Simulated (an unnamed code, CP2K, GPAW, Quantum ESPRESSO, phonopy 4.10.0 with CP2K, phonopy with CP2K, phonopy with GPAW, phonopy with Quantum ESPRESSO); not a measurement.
# CdAgBr3 (Pm-3m): zone-centre modes from displaced atoms, part 2 of 2

Aim: the zone-centre modes of CdAgBr3 (Pm-3m) from the forces on displaced atoms, in more than one program.

Quantum ESPRESSO 7.5; DFT LDA, scalar-relativistic, plane waves, PseudoDojo norm-conserving pseudopotentials (first level; the others are named where they enter).

So far, highest optical zone-centre mode (no LO-TO term) (cm⁻¹): step 5 (from forces to phonons, Quantum ESPRESSO LDA (own cell)) 213; step 8 (from forces to phonons, GPAW LDA (own cell)) 213; step 11 (from forces to phonons, GPAW LDA dzp) 218.

The structure was built from a prototype and need not be the compound's stable phase.

### Step 13. Forces on displaced atoms, CP2K GFN1-xTB

Extended tight binding keeps a minimal basis and fitted matrix elements, to save cost against DFT; its parameters were fitted to molecules.

This step: GFN1-xTB tight binding, periodic (CP2K 2026.2).

Contents of forces.py:

```python
import os
import numpy as np
from ase.io import read, write
from ase.calculators.cp2k import CP2K
from glob import glob

INP = '''&FORCE_EVAL
 &DFT
  &QS
   METHOD xTB
   EPS_DEFAULT 1E-12
   &XTB
    GFN_TYPE 1
    DO_EWALD T
    CHECK_ATOMIC_CHARGES F
   &END
  &END
  &POISSON
   &EWALD
    EWALD_TYPE SPME
    ALPHA 1.0
    GMAX 75
   &END
  &END
  &KPOINTS
   SCHEME MONKHORST-PACK 6 6 6
   GAMMA_CENTERED T
  &END
  &SCF
   EPS_SCF 1E-6
   SCF_GUESS ATOMIC
   ADDED_MOS 10
   &DIAGONALIZATION
   &END
   &MIXING
    METHOD BROYDEN_MIXING
    ALPHA 0.2
    NBUFFER 10
   &END
   &SMEAR
    METHOD FERMI_DIRAC
    ELECTRONIC_TEMPERATURE 300
   &END
  &END
 &END
&END'''

def calculator(label):
    return CP2K(command='mpirun -n 4 cp2k.psmp -s', label=label, xc=None, basis_set=None, basis_set_file=None, potential_file=None,
                pseudo_potential=None, cutoff=None, max_scf=200, poisson_solver=None, stress_tensor=False, print_level='MEDIUM', inp=INP)

forces = []
for name in sorted(glob('POSCAR-*')):
    atoms = read(name, format='vasp')
    atoms.calc = calculator(name.replace('POSCAR', 'disp'))
    forces.append(atoms.get_forces())
    print(name, 'energy', round(atoms.get_potential_energy(), 6), 'eV  largest force', round(float(abs(forces[-1]).max()), 5), 'eV/A', flush=True)
    atoms.calc.close()
np.save('forces.npy', np.array(forces))
```

Contents of POSCAR:

```
Ag Cd Br
 1.0000000000000000
     5.2486372000000010    0.0000000000000000    0.0000000000000000
     0.0000000000000000    5.2486372000000010    0.0000000000000000
     0.0000000000000000    0.0000000000000000    5.2486372000000010
 Ag  Cd  Br 
   1   1   3
Direct
  0.0000000000000000  0.0000000000000000  0.0000000000000000
  0.5000000000000000  0.5000000000000000  0.5000000000000000
  0.5000000000000000  0.5000000000000000  0.0000000000000000
  0.5000000000000000  0.0000000000000000  0.5000000000000000
  0.0000000000000000  0.5000000000000000  0.5000000000000000
```

Contents of displace.py:

```python
import phonopy
from phonopy.interface.calculator import read_crystal_structure, write_supercells_with_displacements

cell, info = read_crystal_structure('POSCAR', interface_mode='vasp')
ph = phonopy.Phonopy(cell, supercell_matrix=[1, 1, 1], primitive_matrix='P')
ph.generate_displacements(distance=0.03)
write_supercells_with_displacements('vasp', ph.supercell, ph.supercells_with_displacements)
ph.save('phonopy_disp.yaml')
print(len(ph.supercells_with_displacements), 'displaced supercells of', len(ph.supercell), 'atoms')
```

On the command line:

```console
$ python displace.py
$ python forces.py
```

Numbers from this step:

```yaml
net_force_left_over_by_displaced_cell: 0, 0, 0 eV/Å
```

The largest force components lie between 0.074 and 0.17 eV/Å.

### Step 14. From forces to phonons, CP2K GFN1-xTB

Contents of phonons.py:

```python
import numpy as np
import phonopy

ph = phonopy.load('phonopy_disp.yaml', produce_fc=False, is_nac=False)
f = np.load('forces.npy')
ph.forces = f - f.mean(axis=1, keepdims=True)
ph.produce_force_constants()
ph.symmetrize_force_constants()
ph.run_qpoints([[0, 0, 0]])
print('THz', np.round(ph.qpoints.frequencies[0], 3))
ph.set_irreps([0, 0, 0], degeneracy_tolerance=0.05)
ph.show_irreps()
```

On the command line:

```console
$ python phonons.py
```

Numbers from this step:

```
highest optical zone-centre mode (no LO-TO term) : 194.6 cm⁻¹
lowest optical zone-centre mode                  : -105.1 cm⁻¹
```

No LO-TO term; unit eigenvectors of the mass-weighted matrix. The modes at Γ (shares of kinetic energy by element, %) (negative means imaginary):

```
mode  frequency (cm⁻¹)  symmetry  Ag %  Cd %  Br %
   1            -105.1       T1u    62     0    38
   2            -105.1       T1u    62     0    38
   3            -105.1       T1u    62     0    38
   4             -74.2       T2u     0     0   100
   5             -74.2       T2u     0     0   100
   6             -74.2       T2u     0     0   100
   7               0.0       T1u    23    24    52
   8               0.0       T1u    23    24    52
   9               0.0       T1u    23    24    52
  10              64.1       T1u    14    52    33
  11              64.1       T1u    14    52    33
  12              64.1       T1u    14    53    33
  13             194.6       T1u     0    23    77
  14             194.6       T1u     0    23    77
  15             194.6       T1u     0    23    77
```

Displacements in mode 2 (-105.1 cm⁻¹), the largest set to 1:
```
Ag1  0.00  1.00  0.60
Cd2  0.00  0.04  0.02
Br3  0.00 -0.63 -0.08
Br4  0.00 -0.14 -0.38
Br5  0.00 -0.63 -0.38
```

Displacements in mode 6 (-74.2 cm⁻¹), the largest set to 1:
```
Ag1  0.00  0.00  0.00
Cd2  0.00  0.00  0.00
Br3  0.32 -0.25  0.00
Br4 -0.32  0.00  1.00
Br5  0.00  0.25 -1.00
```

The highest optical mode goes from 213 cm⁻¹ in the first level to 195 cm⁻¹ in the same cell, which was relaxed with LDA and not with GFN1-xTB.

### Step 15. Side by side: Quantum ESPRESSO LDA PseudoDojo 94 (own cell) and CP2K GFN1-xTB

Numbers from this step:

```
root-mean-square difference : 22.73 cm⁻¹
largest difference          : 36.9 cm⁻¹
```

Optical modes, paired by symmetry label. Frequencies side by side, by row:

```
q (reciprocal lattice)  mode  Quantum ESPRESSO LDA PseudoDojo 94 (own cell) (cm⁻¹)  CP2K GFN1-xTB (cm⁻¹)
                 0 0 0     1                                                -85.61                -105.1
                 0 0 0     2                                                -85.61                -105.1
                 0 0 0     3                                                -85.61                -105.1
                 0 0 0     4                                                -74.44                -74.24
                 0 0 0     5                                                -74.44                -74.24
                 0 0 0     6                                                -74.44                -74.24
                 0 0 0    10                                                 27.19                 64.09
                 0 0 0    11                                                 27.19                 64.09
                 0 0 0    12                                                 27.19                 64.09
                 0 0 0    13                                                 212.7                 194.6
                 0 0 0    14                                                 212.7                 194.6
                 0 0 0    15                                                 212.7                 194.6
```

The largest difference on the solved modes is 36.9 cm⁻¹, 17 % of the first level's highest frequency, on a mode that goes from 27 to 64 cm⁻¹.

### Step 16. All levels side by side

Results are set side by side.

Optical modes at the zone centre, no LO-TO term. Levels:

```csv
level,volume (Å³/atom),highest (cm⁻¹),median (cm⁻¹),lowest optical (cm⁻¹),imaginary modes
Quantum ESPRESSO LDA PseudoDojo 94 (own cell),28.92,212.7,-23.6,-85.6,6
GPAW LDA 500 (own cell),28.92,213.4,-23.3,-85.3,6
GPAW LDA dzp,28.92,217.9,-66,-93.2,9
CP2K GFN1-xTB,28.92,194.6,-5.1,-105.1,6
```

The highest mode spans 194.6 to 217.9 cm⁻¹ over the rows.

### Step 17. Results

```yaml
space_group_after_relaxation: Pm-3m
highest_and_lowest_optical_mode_quantum_espresso_lda_pseudodojo_94_own_cell: 213 and -86 cm⁻¹
highest_and_lowest_optical_mode_gpaw_lda_500_own_cell: 213 and -85 cm⁻¹
highest_and_lowest_optical_mode_gpaw_lda_dzp: 218 and -93 cm⁻¹
highest_and_lowest_optical_mode_cp2k_gfn1_xtb: 195 and -105 cm⁻¹
highest_optical_zone_centre_mode_no_lo_to_term_first_level: 212.7 cm⁻¹
```

What this shows: With Quantum ESPRESSO LDA the optical modes of CdAgBr3 at the zone centre run from 86i to 213 cm⁻¹, so the structure is a saddle point at this level. Without the LO-TO term the highest polar mode is the transverse one. In the first level's cell, CP2K GFN1-xTB misses Quantum ESPRESSO LDA PseudoDojo 94 by 11 %, and GPAW LDA dzp, the farthest, misses it by 19 % of its highest frequency (root mean square). Each in its own relaxed cell, GPAW LDA 500 misses Quantum ESPRESSO LDA PseudoDojo 94 by 0.25 % of its highest frequency (root mean square). Of the further levels GPAW LDA 500 (own cell) and CP2K GFN1-xTB stand closest, 11 % apart by the same measure. Imaginary modes count as negative numbers here; near zero a small change of the force constants moves a frequency far, so these shares overstate differences in soft modes and another measure could rank the levels otherwise. Where modes are paired by rank, a crossing of modes can hide larger changes than these shares show. Every level has imaginary modes at the zone centre, so this structure is a saddle point. No LO-TO term was added to the displaced-cell results, so polar modes near Γ lack their splitting. Fitted and semiempirical models are trusted only near the systems that they were fitted to. These are harmonic frequencies at zero temperature: anharmonic shifts and linewidths and thermal expansion are left out. The unnamed code's run uses PAW files made for PBE under another functional. The structure is a hypothetical one, built on a prototype.

[Host names and launcher messages were left out of these logs when they were recorded.]

[Logs are printed without paths, hosts, clocks, repeated set-up lines and the standing remarks that a program may print on its own settings, such as how far it seeks lower states.]

[Hosts, paths, dates, database ids (printed as entryN), source tags and the programs' standing remarks are cut or masked in the printed files.]
